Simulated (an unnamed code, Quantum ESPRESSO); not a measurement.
# STM maps of GaP(110), 5 layers, part 2 of 4

Wanted: constant-height and constant-current maps of GaP(110), 5 layers.

Quantum ESPRESSO 7.5; plane-wave DFT, PBE, GBRV ultrasoft pseudopotentials; geometry and cross-check by the unnamed code with PAW datasets.

So far. Step 2 (Geometry from the unnamed code): The relaxation lowers the energy by 140 meV an atom. Held were the atoms numbered 5 and 6; the forces quoted are those on the free ones.

## (3) SCF with pw.x

Both faces are alike, so no dipole correction is needed.

Level of this step: plane-wave DFT, PBE, GBRV ultrasoft pseudopotentials (Quantum ESPRESSO 7.5).

The input, scf.in:

```
&control
  prefix = 'scf'
  outdir = './out'
  pseudo_dir = './pseudo'
  calculation = 'scf'
  tprnfor = .true.
/
&system
  ibrav = 0
  nat = 10
  ntyp = 2
  ecutwfc = 40
  ecutrho = 200
  occupations = 'smearing'
  smearing = 'gaussian'
  degauss = 0.01
/
&electrons
  conv_thr = 1e-07
  mixing_beta = 0.4
  electron_maxstep = 120
  mixing_mode = 'local-TF'
/
ATOMIC_SPECIES
  Ga  69.7230  ga_pbe_v1.4.uspp.F.UPF
  P   30.9738  p_pbe_v1.5.uspp.F.UPF
CELL_PARAMETERS angstrom
  5.51000000000000 0.00000000000000 0.00000000000000
  0.00000000000000 3.89615836430000 0.00000000000000
  0.00000000000000 0.00000000000000 23.79231672870000
ATOMIC_POSITIONS crystal
  Ga  0.066476975653 -0.000000000000 0.354029290070
  P   0.274534438825 0.500000000000 0.328081242619
  Ga  0.492875669890 0.500000000000 0.415482523535
  P   0.743658207492 0.000000000000 0.418447114802
  Ga  0.000000000000 0.000000000000 0.500000000000
  P   0.250000000000 0.500000000000 0.500000000000
  Ga  0.492875669890 0.500000000000 0.584517476465
  P   0.743658207492 0.000000000000 0.581552885198
  Ga  0.066476975653 -0.000000000000 0.645970709930
  P   0.274534438825 0.500000000000 0.671918757381
K_POINTS automatic
  4 6 1 0 0 0
```

On the command line:

```console
$ OMP_NUM_THREADS=1 mpirun -n 8 pw.x -nk 2 -in scf.in > scf.out
```

The program printed:

```text
Program PWSCF v.7.5 starts
[citation notice left out]

     Parallel version (MPI & OpenMP), running on       8 processor cores
     Number of MPI processes:                 8
     Threads/MPI process:                     1

     MPI processes distributed on     1 nodes
[...]
Current dimensions of program PWSCF are:
     Max number of different atomic species (ntypx) = 10
     Max number of k-points (npk) =  40000
     Max angular momentum in pseudopotentials (lmaxx) =  4
     Message from routine setup:
     using ibrav=0 with symmetry is DISCOURAGED, use correct ibrav instead

     K-points division:     npool     =       2
     R & G space division:  proc/nbgrp/npool/nimage =       4
     Subspace diagonalization in iterative solution of the eigenvalue problem:
     a serial algorithm will be used

     Parallelization info
     --------------------
     sticks:   dense  smooth     PW     G-vecs:    dense   smooth      PW
     Min         305     243     69                41163    29435    4647
     Max         306     244     70                41170    29444    4664
     Sum        1223     973    279               164669   117757   18615

     Using Slab Decomposition

     bravais-lattice index     =            0
     lattice parameter (alat)  =      10.4124  a.u.
     unit-cell volume          =    3446.8432 (a.u.)^3
     number of atoms/cell      =           10
     number of atomic types    =            2
     number of electrons       =       120.00
     number of Kohn-Sham states=           72
     kinetic-energy cutoff     =      40.0000  Ry
     charge density cutoff     =     200.0000  Ry
     scf convergence threshold =      1.0E-07
     mixing beta               =       0.4000
     number of iterations used =            8  local-TF  mixing
     Exchange-correlation=  SLA  PW   PBX  PBC
                           (   1   4   3   4   0   0   0)

     celldm(1)=  10.412391  celldm(2)=   0.000000  celldm(3)=   0.000000
     celldm(4)=   0.000000  celldm(5)=   0.000000  celldm(6)=   0.000000

     crystal axes: (cart. coord. in units of alat)
               a(1) = (   1.000000   0.000000   0.000000 )
               a(2) = (   0.000000   0.707107   0.000000 )
               a(3) = (   0.000000   0.000000   4.318025 )

     reciprocal axes: (cart. coord. in units 2 pi/alat)
               b(1) = (  1.000000  0.000000  0.000000 )
               b(2) = (  0.000000  1.414214  0.000000 )
               b(3) = (  0.000000  0.000000  0.231587 )

     PseudoPot. # 1 for Ga read from file:
     ./pseudo/ga_pbe_v1.4.uspp.F.UPF
     Pseudo is Ultrasoft + core correction, Zval = 19.0
     Generated by new atomic code, or converted to UPF format
     Using radial grid of  871 points,  6 beta functions with:
                l(1) =   0
                l(2) =   0
                l(3) =   1
                l(4) =   1
                l(5) =   2
                l(6) =   2
     Q(r) pseudized with  8 coefficients,  rinner =    1.250   1.250   1.250
                                                       1.250   1.250

     PseudoPot. # 2 for P  read from file:
     ./pseudo/p_pbe_v1.5.uspp.F.UPF
     Pseudo is Ultrasoft + core correction, Zval =  5.0
     Generated by new atomic code, or converted to UPF format
     Using radial grid of  903 points,  6 beta functions with:
                l(1) =   0
                l(2) =   0
                l(3) =   1
                l(4) =   1
                l(5) =   2
                l(6) =   2
     Q(r) pseudized with  8 coefficients,  rinner =    1.300   1.300   1.300
                                                       1.300   1.300

     atomic species   valence    mass     pseudopotential
     Ga               19.00    69.72300     Ga( 1.00)
     P                 5.00    30.97380     P ( 1.00)

      4 Sym. Ops. (no inversion) found

   Cartesian axes

     site n.     atom                  positions (alat units)
         1        Ga     tau(   1) = (   0.0664770   0.0000000   1.5287073  )
         2        P      tau(   2) = (   0.2745344   0.3535534   1.4166629  )
         3        Ga     tau(   3) = (   0.4928757   0.3535534   1.7940638  )
         4        P      tau(   4) = (   0.7436582   0.0000000   1.8068650  )
         5        Ga     tau(   5) = (   0.0000000   0.0000000   2.1590124  )
         6        P      tau(   6) = (   0.2500000   0.3535534   2.1590124  )
         7        Ga     tau(   7) = (   0.4928757   0.3535534   2.5239610  )
         8        P      tau(   8) = (   0.7436582   0.0000000   2.5111598  )
         9        Ga     tau(   9) = (   0.0664770   0.0000000   2.7893176  )
        10        P      tau(  10) = (   0.2745344   0.3535534   2.9013619  )

     number of k points=    12  Gaussian smearing, width (Ry)=  0.0100
                       cart. coord. in units 2pi/alat
        k(    1) = (   0.0000000   0.0000000   0.0000000), wk =   0.0833333
        k(    2) = (   0.0000000   0.2357023   0.0000000), wk =   0.1666667
        k(    3) = (   0.0000000   0.4714045   0.0000000), wk =   0.1666667
        k(    4) = (   0.0000000  -0.7071068   0.0000000), wk =   0.0833333
        k(    5) = (   0.2500000   0.0000000   0.0000000), wk =   0.1666667
        k(    6) = (   0.2500000   0.2357023   0.0000000), wk =   0.3333333
        k(    7) = (   0.2500000   0.4714045   0.0000000), wk =   0.3333333
        k(    8) = (   0.2500000  -0.7071068   0.0000000), wk =   0.1666667
        k(    9) = (  -0.5000000   0.0000000   0.0000000), wk =   0.0833333
        k(   10) = (  -0.5000000   0.2357023   0.0000000), wk =   0.1666667
        k(   11) = (  -0.5000000   0.4714045   0.0000000), wk =   0.1666667
        k(   12) = (  -0.5000000  -0.7071068   0.0000000), wk =   0.0833333

     Dense  grid:   164669 G-vectors     FFT dimensions: (  48,  36, 216)

     Smooth grid:   117757 G-vectors     FFT dimensions: (  45,  30, 192)

     Initial potential from superposition of free atoms

     starting charge     114.9992, renormalised to     120.0000

     negative rho (up, down):  4.513E-03 0.000E+00
     Starting wfcs are   80 randomized atomic wfcs

     Self-consistent Calculation

     iteration #  1     ecut=    40.00 Ry     beta= 0.40
     Davidson diagonalization with overlap
     ethr =  1.00E-02,  avg # of iterations =  4.6

     negative rho (up, down):  1.356E-02 0.000E+00

[...]
iteration # 11     ecut=    40.00 Ry     beta= 0.40
[...]
c_bands:  1 eigenvalues not converged
     c_bands:  1 eigenvalues not converged
[...]
negative rho (up, down):  1.616E-03 0.000E+00

[...]
total energy              =   -2154.45699292 Ry
     estimated scf accuracy    <       0.00003726 Ry

     iteration # 12     ecut=    40.00 Ry     beta= 0.40
[...]
c_bands:  1 eigenvalues not converged
     c_bands:  1 eigenvalues not converged
     c_bands:  1 eigenvalues not converged
[...]
negative rho (up, down):  1.295E-03 0.000E+00

[...]
total energy              =   -2154.45699668 Ry
     estimated scf accuracy    <       0.00000872 Ry

     iteration # 13     ecut=    40.00 Ry     beta= 0.40
[...]
negative rho (up, down):  8.057E-04 0.000E+00

[...]
total energy              =   -2154.45699441 Ry
     estimated scf accuracy    <       0.00000240 Ry

     iteration # 14     ecut=    40.00 Ry     beta= 0.40
[...]
c_bands:  1 eigenvalues not converged
[...]
negative rho (up, down):  7.251E-04 0.000E+00

[...]
total energy              =   -2154.45699486 Ry
     estimated scf accuracy    <       0.00000018 Ry

     iteration # 15     ecut=    40.00 Ry     beta= 0.40
[...]
negative rho (up, down):  7.271E-04 0.000E+00

[...]
End of self-consistent calculation

          k = 0.0000 0.0000 0.0000 ( 14817 PWs)   bands (ev):

   -94.4031 -94.4031 -94.2541 -94.2540 -94.2258 -94.2258 -94.1692 -94.1583
   -94.1543 -94.0892 -94.0892 -94.0806 -94.0806 -94.0684 -94.0684 -14.7889
   -14.7867 -14.7282 -14.7148 -14.6719 -14.6705 -14.6644 -14.6642 -14.6326
   -14.6323 -14.6319 -14.6034 -14.5675 -14.5416 -14.5272 -14.5190 -14.5088
   -14.4908 -14.4905 -14.4877 -14.4757 -14.4366 -14.4289 -14.4264 -14.4215
   -12.1323 -11.3921 -10.3319  -9.6527  -9.4994  -6.5704  -5.8855  -4.7258
    -3.9661  -3.1636  -2.9190  -2.5231  -2.3004  -1.9874  -1.9549  -1.1814
    -0.6464  -0.5757  -0.5216  -0.2121   1.5203   1.6066   2.0070   2.3437
     2.5803   2.8390   3.5590   3.7376   4.0677   4.1637   4.4082   4.7532

          k = 0.0000 0.2357 0.0000 ( 14735 PWs)   bands (ev):

   -94.4030 -94.4030 -94.2540 -94.2540 -94.2257 -94.2257 -94.1691 -94.1583
   -94.1541 -94.0891 -94.0890 -94.0806 -94.0805 -94.0683 -94.0683 -14.7854
   -14.7827 -14.7251 -14.7137 -14.6767 -14.6766 -14.6650 -14.6641 -14.6434
   -14.6391 -14.6246 -14.5985 -14.5714 -14.5356 -14.5203 -14.5163 -14.5117
   -14.4925 -14.4921 -14.4829 -14.4720 -14.4342 -14.4297 -14.4268 -14.4250
   -11.9069 -11.1793 -10.1353  -9.5123  -9.4443  -6.5297  -5.9608  -4.9029
    -3.9463  -3.3768  -3.1245  -3.0423  -2.7248  -2.4552  -2.0427  -1.9927
    -1.4796  -1.2847  -0.7470  -0.6280   1.8475   2.5726   2.5850   2.9405
     3.0833   3.3454   3.3963   3.9483   3.9974   4.3329   4.7424   4.8598

          k = 0.0000 0.4714 0.0000 ( 14753 PWs)   bands (ev):

   -94.4031 -94.4031 -94.2541 -94.2540 -94.2256 -94.2256 -94.1692 -94.1583
   -94.1541 -94.0889 -94.0889 -94.0806 -94.0806 -94.0684 -94.0684 -14.7808
   -14.7771 -14.7198 -14.7142 -14.6975 -14.6930 -14.6622 -14.6601 -14.6493
   -14.6445 -14.6304 -14.5899 -14.5638 -14.5330 -14.5203 -14.5126 -14.5077
   -14.4957 -14.4828 -14.4715 -14.4677 -14.4358 -14.4319 -14.4286 -14.4223
   -11.2690 -10.5869  -9.6987  -9.5071  -9.3057  -6.3786  -6.2777  -5.7191
    -4.8125  -4.1223  -3.8630  -3.4921  -2.7755  -2.7754  -2.4376  -1.9288
    -1.9201  -1.6121  -1.2665  -0.7697   1.4744   1.5401   2.3177   2.3500
     2.9633   3.2161   3.2985   3.7599   3.9542   4.4749   5.4718   5.6087

          k = 0.0000-0.7071 0.0000 ( 14670 PWs)   bands (ev):

   -94.4030 -94.4030 -94.2540 -94.2540 -94.2255 -94.2255 -94.1690 -94.1583
   -94.1539 -94.0888 -94.0888 -94.0806 -94.0806 -94.0683 -94.0683 -14.7791
   -14.7748 -14.7193 -14.7186 -14.7067 -14.6981 -14.6633 -14.6625 -14.6506
   -14.6441 -14.6321 -14.5848 -14.5563 -14.5357 -14.5238 -14.5120 -14.5022
   -14.4944 -14.4752 -14.4667 -14.4661 -14.4385 -14.4353 -14.4253 -14.4197
   -10.4812 -10.2337  -9.9895  -9.4984  -9.2199  -6.3698  -6.0926  -5.8897
    -5.6737  -5.4877  -3.5549  -3.3562  -2.9857  -2.5898  -2.4709  -1.9842
    -1.8986  -1.7882  -1.2477  -0.8410   0.8559   1.3629   1.7944   2.3548
     2.5936   2.6392   3.3183   3.6131   4.2930   4.2975   4.7933   5.6960

          k = 0.2500 0.0000 0.0000 ( 14753 PWs)   bands (ev):

   -94.4030 -94.4030 -94.2540 -94.2540 -94.2258 -94.2258 -94.1691 -94.1583
   -94.1542 -94.0891 -94.0891 -94.0806 -94.0805 -94.0684 -94.0683 -14.7927
   -14.7902 -14.7271 -14.7154 -14.6678 -14.6655 -14.6635 -14.6634 -14.6326
   -14.6319 -14.6308 -14.6021 -14.5665 -14.5515 -14.5292 -14.5188 -14.5132
   -14.4916 -14.4895 -14.4876 -14.4782 -14.4363 -14.4271 -14.4250 -14.4212
   -11.8824 -11.1874 -10.3023 -10.1342  -9.9574  -6.0313  -5.9094  -5.1546
    -3.8793  -3.0417  -2.7886  -2.2833  -1.9462  -1.8023  -1.6504  -1.1561
    -0.9078  -0.7653  -0.7154  -0.4999   1.5012   1.9260   2.0785   2.1446
     2.4344   2.9205   3.3577   3.5247   4.3077   4.3973   4.6301   4.9838

          k = 0.2500 0.2357 0.0000 ( 14749 PWs)   bands (ev):

   -94.4030 -94.4030 -94.2540 -94.2540 -94.2258 -94.2257 -94.1691 -94.1582
   -94.1542 -94.0891 -94.0891 -94.0805 -94.0805 -94.0684 -94.0683 -14.7875
   -14.7847 -14.7242 -14.7138 -14.6764 -14.6760 -14.6600 -14.6590 -14.6428
   -14.6390 -14.6236 -14.5983 -14.5730 -14.5422 -14.5242 -14.5151 -14.5149
   -14.4966 -14.4902 -14.4844 -14.4745 -14.4339 -14.4290 -14.4258 -14.4244
   -11.6645 -10.9801 -10.1260  -9.9868  -9.7967  -5.9978  -5.9802  -5.2284
    -4.1688  -3.5121  -3.0583  -2.8885  -2.5896  -2.2132  -1.9266  -1.9244
    -1.5031  -1.3474  -0.6988  -0.5590   1.9038   2.3109   2.6786   2.9318
     2.9911   3.4610   3.9707   4.1616   4.4437   4.5078   4.6892   4.9923

[...]
the Fermi energy is     0.3225 ev

!    total energy              =   -2154.45699487 Ry
     estimated scf accuracy    <       0.00000006 Ry
     smearing contrib. (-TS)   =      -0.00000000 Ry
     internal energy E=F+TS    =   -2154.45699487 Ry

     The total energy is F=E-TS. E is the sum of the following terms:
     one-electron contribution =   -8732.70872594 Ry
     hartree contribution      =    4374.03991729 Ry
     xc contribution           =    -272.09712458 Ry
     ewald contribution        =    2476.30893837 Ry

     convergence has been achieved in  15 iterations

     negative rho (up, down):  7.271E-04 0.000E+00

     Forces acting on atoms (cartesian axes, Ry/au):

     atom    1 type  1   force =     0.00022320    0.00000000   -0.00012525
     atom    2 type  2   force =     0.00010329    0.00000000    0.00007617
     atom    3 type  1   force =    -0.00020517    0.00000000   -0.00089552
     atom    4 type  2   force =     0.00011032    0.00000000    0.00007166
     atom    5 type  1   force =    -0.00527059    0.00000000    0.00000000
     atom    6 type  2   force =     0.00480731    0.00000000    0.00000000
     atom    7 type  1   force =    -0.00020517   -0.00000000    0.00089552
     atom    8 type  2   force =     0.00011032    0.00000000   -0.00007166
     atom    9 type  1   force =     0.00022320    0.00000000    0.00012525
     atom   10 type  2   force =     0.00010329    0.00000000   -0.00007617

     Total force =     0.007265     Total SCF correction =     0.001635
     SCF correction compared to forces is large: reduce conv_thr to get better values

[...]
=------------------------------------------------------------------------------=
   JOB DONE.
=------------------------------------------------------------------------------=
```

Read from the output:

- free energy: -29312.8807 eV
- Fermi energy: 0.3225 eV

## (4) Potential by pp.x

The electrostatic potential (plot_num = 11) is written and averaged over planes.

The input, pot.in:

```
&inputpp
  prefix = 'scf'
  outdir = './out'
  filplot = 'pot.dat'
  plot_num = 11
/
```

On the command line:

```console
$ OMP_NUM_THREADS=1 mpirun -n 8 pp.x -in pot.in > pot.out
```

The program printed:

```text
[banner, memory and clock lines left out]
Program POST-PROC v.7.5 starts

          URL

     ./out/scf.save/

     IMPORTANT: XC functional enforced from input :
     Exchange-correlation= PBE
                           (   1   4   3   4   0   0   0)
     Any further DFT definition will be discarded
     Please, verify this is what you really want

     negative rho (up, down):  7.271E-04 0.000E+00

     Calling punch_plot, plot_num =  11
     Writing data to file  pot.dat
     Message from routine chdens:
     namelist plot not found or invalid, exiting
```

This step gave:

| Property | Result |
| --- | --- |
| slope of the potential above | 5.03e-5 eV/Å |
| upper vacuum line continued to the top atoms, over the Fermi level | 4.828 eV |
| slope of the potential below | -3.78e-5 eV/Å |
| lower vacuum line continued to the bottom atoms, over the Fermi level | 4.828 eV |
| vacuum level at the upper face over a Fermi level inside the gap | 4.828 eV |
| vacuum level at the lower face over a Fermi level inside the gap | 4.828 eV |

The potential energy, planar mean oscillates, so the rows of the table below give means over windows of 1.87 Å about each position, cut where the curve ends. Its maxima inside the range that stand out by 2 % of the span (Å: eV): 9.0: -2.27, 10.9: -0.00717, 12.9: -0.00717, 14.8: -2.27. Its minima: 8.0: -7.12, 9.9: -9.85, 11.9: -9.55, 13.9: -9.85, 15.8: -7.12.

Electrostatic potential energy of an electron; zero at the Fermi level, which the smearing puts inside the gap. Potential energy, planar mean against z; means over each step:

z (Å), potential energy, planar mean (eV) and a bar from the least value:
```
     0.94       4.83 ##############################
     2.81       4.83 ##############################
     4.68       4.82 ##############################
     6.54       3.18 #########################
     8.42      -4.60 ###
    10.29      -4.98 ##
    12.16      -4.80 ##
    14.03      -5.61 
    15.90      -3.73 #####
    17.77       4.41 #############################
    19.64       4.83 ##############################
    21.50       4.83 ##############################
    23.38       4.83 ##############################
```

The vacuum is flat to 0.1 meV/Å, so its level is well defined. Inside the slab the curve depends on the local part of the pseudopotentials; only the vacuum level has a meaning of its own.

[end of part 2 of 4]

[Logs are printed without paths, hosts, clocks, repeated set-up lines and the standing remarks that a program may print on its own settings, such as how far it seeks lower states.]

[Hosts, paths, dates, database ids (printed as entryN), source tags and the programs' standing remarks are cut or masked in the printed files.]

[Maps of the electrostatic potential energy from the unnamed code leave out the sawtooth potential of an applied field or a dipole correction, so their vacuum need not be flat; planar profiles and work functions include it.]
